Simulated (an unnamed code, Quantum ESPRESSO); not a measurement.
# 1T-NiS2, layer by layer, part 7 of 8

Wanted: polarisability and band edges of 1T-NiS2, layer by layer.

Quantum ESPRESSO 7.5; plane-wave DFT, PBE, GBRV ultrasoft pseudopotentials; geometry by the unnamed code with PAW datasets.

So far. Step 14 (Bands along a path, 2 layers: no field): By band count these two levels touch or overlap: there is no gap, and they are no band edges. Step 17 (Self-consistent run, 3 layers: no field): By band count these two levels touch or overlap: there is no gap, and they are no band edges.

## Step 19: Self-consistent run, 3 layers: field 0.1 V/Å

n3.f1.in

```
&control
  prefix = 'n3.f1'
  outdir = './out'
  pseudo_dir = './pseudo'
  calculation = 'scf'
  tprnfor = .true.
  tefield = .true.
  dipfield = .true.
/
&system
  ibrav = 0
  nat = 9
  ntyp = 2
  ecutwfc = 40
  ecutrho = 200
  occupations = 'smearing'
  smearing = 'fd'
  degauss = 0.004
  edir = 3
  emaxpos = 0.97
  eopreg = 0.04
  eamp = 0.00194469
  nbnd = 49
/
&electrons
  conv_thr = 1e-09
  mixing_beta = 0.4
  electron_maxstep = 120
  mixing_mode = 'plain'
  startingpot = 'file'
/
ATOMIC_SPECIES
  S   32.0600  s_pbe_v1.4.uspp.F.UPF
  Ni  58.6934  ni_pbe_v1.4.uspp.F.UPF
CELL_PARAMETERS angstrom
  3.34952717704798 0.00000000000000 -0.00000000000000
  -1.67476358852399 2.90077562598993 -0.00000000000000
  -0.00000000000000 -0.00000000000000 29.71223821530000
ATOMIC_POSITIONS crystal
  S   0.666666666667 0.333333333333 0.309918348859
  Ni  0.000000000000 -0.000000000000 0.349613797271
  S   0.333333333333 0.666666666667 0.388066091460
  S   0.666666666667 0.333333333333 0.460933055219
  Ni  -0.000000000000 -0.000000000000 0.499948190745
  S   0.333333333333 0.666666666667 0.538965818559
  S   0.666666666667 0.333333333333 0.611983414213
  Ni  -0.000000000000 0.000000000000 0.650438102406
  S   0.333333333333 0.666666666667 0.690133181267
K_POINTS automatic
  12 12 1 0 0 0
```

Launch:

```bash
> cp -r out/n3.f0.save out/n3.f1.save
> OMP_NUM_THREADS=1 mpirun -n 4 pw.x -nk 4 -in n3.f1.in > n3.f1.out
```

What it wrote:

```text
[banner, memory and clock lines left out]
Program PWSCF v.7.5 starts
[...]
number of electrons       =        90.00
     number of Kohn-Sham states=           49
     kinetic-energy cutoff     =      40.0000  Ry
     charge density cutoff     =     200.0000  Ry
[...]
number of k points=    74  Fermi-Dirac smearing, width (Ry)=  0.0040
[...]
Dense  grid:    93187 G-vectors     FFT dimensions: (  30,  30, 256)
[...]
The initial density is read from file :
[...]
negative rho (up, down):  1.595E-03 0.000E+00
[...]
Starting wfcs are   63 randomized atomic wfcs
[...]
negative rho (up, down):  1.577E-03 0.000E+00
[...]
estimated scf accuracy    <       1.25753031 Ry
[...]
negative rho (up, down):  2.156E-03 0.000E+00
[...]
estimated scf accuracy    <    3394.20892838 Ry
[...]
negative rho (up, down):  1.830E-03 0.000E+00
[...]
estimated scf accuracy    <      14.77691180 Ry
[...]
negative rho (up, down):  1.253E-03 0.000E+00
[...]
estimated scf accuracy    <       1.26972596 Ry
[...]
negative rho (up, down):  9.282E-04 0.000E+00
[...]
estimated scf accuracy    <       0.08621618 Ry
[...]
negative rho (up, down):  8.401E-04 0.000E+00
[...]
estimated scf accuracy    <       0.10700021 Ry
[...]
negative rho (up, down):  8.039E-04 0.000E+00
[...]
estimated scf accuracy    <       0.07444253 Ry
[...]
negative rho (up, down):  7.988E-04 0.000E+00
[...]
estimated scf accuracy    <       0.04293160 Ry
[...]
negative rho (up, down):  8.019E-04 0.000E+00
[...]
estimated scf accuracy    <       0.01958391 Ry
[...]
negative rho (up, down):  8.095E-04 0.000E+00
[...]
estimated scf accuracy    <       0.01232267 Ry
[...]
negative rho (up, down):  8.817E-04 0.000E+00
[...]
estimated scf accuracy    <       0.00548909 Ry
[...]
negative rho (up, down):  8.868E-04 0.000E+00
[...]
estimated scf accuracy    <       0.03343630 Ry
[...]
negative rho (up, down):  1.003E-03 0.000E+00
[...]
estimated scf accuracy    <       0.00164189 Ry
[...]
negative rho (up, down):  1.192E-03 0.000E+00
[...]
estimated scf accuracy    <       0.00114023 Ry
[...]
negative rho (up, down):  1.383E-03 0.000E+00
[...]
estimated scf accuracy    <       0.00016702 Ry
[...]
negative rho (up, down):  1.478E-03 0.000E+00
[...]
estimated scf accuracy    <       0.00002938 Ry
[...]
negative rho (up, down):  1.544E-03 0.000E+00
[...]
estimated scf accuracy    <       0.00000599 Ry
[...]
negative rho (up, down):  1.560E-03 0.000E+00
[...]
estimated scf accuracy    <       0.00000222 Ry
[...]
negative rho (up, down):  1.582E-03 0.000E+00
[...]
estimated scf accuracy    <       0.00000121 Ry
[...]
negative rho (up, down):  1.597E-03 0.000E+00
[...]
estimated scf accuracy    <       0.00000038 Ry
[...]
negative rho (up, down):  1.594E-03 0.000E+00
[...]
estimated scf accuracy    <       0.00000008 Ry
[...]
negative rho (up, down):  1.597E-03 0.000E+00
[...]
estimated scf accuracy    <       0.00000005 Ry
[...]
negative rho (up, down):  1.596E-03 0.000E+00
[...]
estimated scf accuracy    <       0.00000003 Ry
[...]
negative rho (up, down):  1.596E-03 0.000E+00
[...]
estimated scf accuracy    <       0.00000004 Ry
[...]
negative rho (up, down):  1.596E-03 0.000E+00
[...]
estimated scf accuracy    <          2.1E-09 Ry
[...]
negative rho (up, down):  1.596E-03 0.000E+00
[...]
estimated scf accuracy    <          2.6E-09 Ry
[...]
negative rho (up, down):  1.595E-03 0.000E+00
[...]
Computed dipole along edir(3) :
        Dipole                0.1358 Ry au,          0.3453 Debye
        Dipole field          0.0009 Ry au,
        E field amplitude [Ha a.u.]:  1.9447E-03
        Potential amp.        0.1152 Ry
        Total length         53.9021 bohr
[...]
the Fermi energy is     1.9914 ev
!    total energy              =   -1174.55855567 Ry
     estimated scf accuracy    <          4.8E-10 Ry
     smearing contrib. (-TS)   =      -0.00347728 Ry
     internal energy E=F+TS    =   -1174.55507839 Ry
[...]
one-electron contribution =   -9598.26132039 Ry
     hartree contribution      =    4812.48484014 Ry
     xc contribution           =    -157.23338804 Ry
     ewald contribution        =    3768.45519920 Ry
     electric field correction =      -0.00040930 Ry
     convergence has been achieved in  27 iterations
     negative rho (up, down):  1.595E-03 0.000E+00
[...]
Total force =     0.008828     Total SCF correction =     0.000096
[...]
```

Numbers from this step:

- free energy: -15980.6833 eV
- energy at zero smearing: -15980.6596 eV
- Fermi energy: 1.991 eV
- dipole along the normal: 0.07189 e·Å
- valence top, on the run's zero: 2.985 eV
- conduction bottom, on the run's zero: 1.920 eV

By band count these two levels touch or overlap: there is no gap, and they are no band edges.

## Step 20: Electrostatic potential, 3 layers

n3.f1.pot.in

```
&inputpp
  prefix = 'n3.f1'
  outdir = './out'
  filplot = 'n3.f1.pot.dat'
  plot_num = 11
/
```

Launch:

```bash
> OMP_NUM_THREADS=1 mpirun -n 4 pp.x -in n3.f1.pot.in > n3.f1.pot.out
```

Read from the output:

| Property | Result |
| --- | --- |
| slope of the potential above | 0.1001 eV/Å |
| upper vacuum line continued to the top atoms, over the Fermi level | 5.422 eV |
| slope of the potential below | 0.09993 eV/Å |
| lower vacuum line continued to the bottom atoms, over the Fermi level | 5.631 eV |

The slope in the vacuum is 0.100 eV/Å for an applied 0.10 V/Å, as it should be.

(Part 7 of 8 ends here.)

[Logs are printed without paths, hosts, clocks, repeated set-up lines and the standing remarks that a program may print on its own settings, such as how far it seeks lower states.]

[Hosts, paths, dates, database ids (printed as entryN), source tags and the programs' standing remarks are cut or masked in the printed files.]

[Maps of the electrostatic potential energy from the unnamed code leave out the sawtooth potential of an applied field or a dipole correction, so their vacuum need not be flat; planar profiles and work functions include it.]
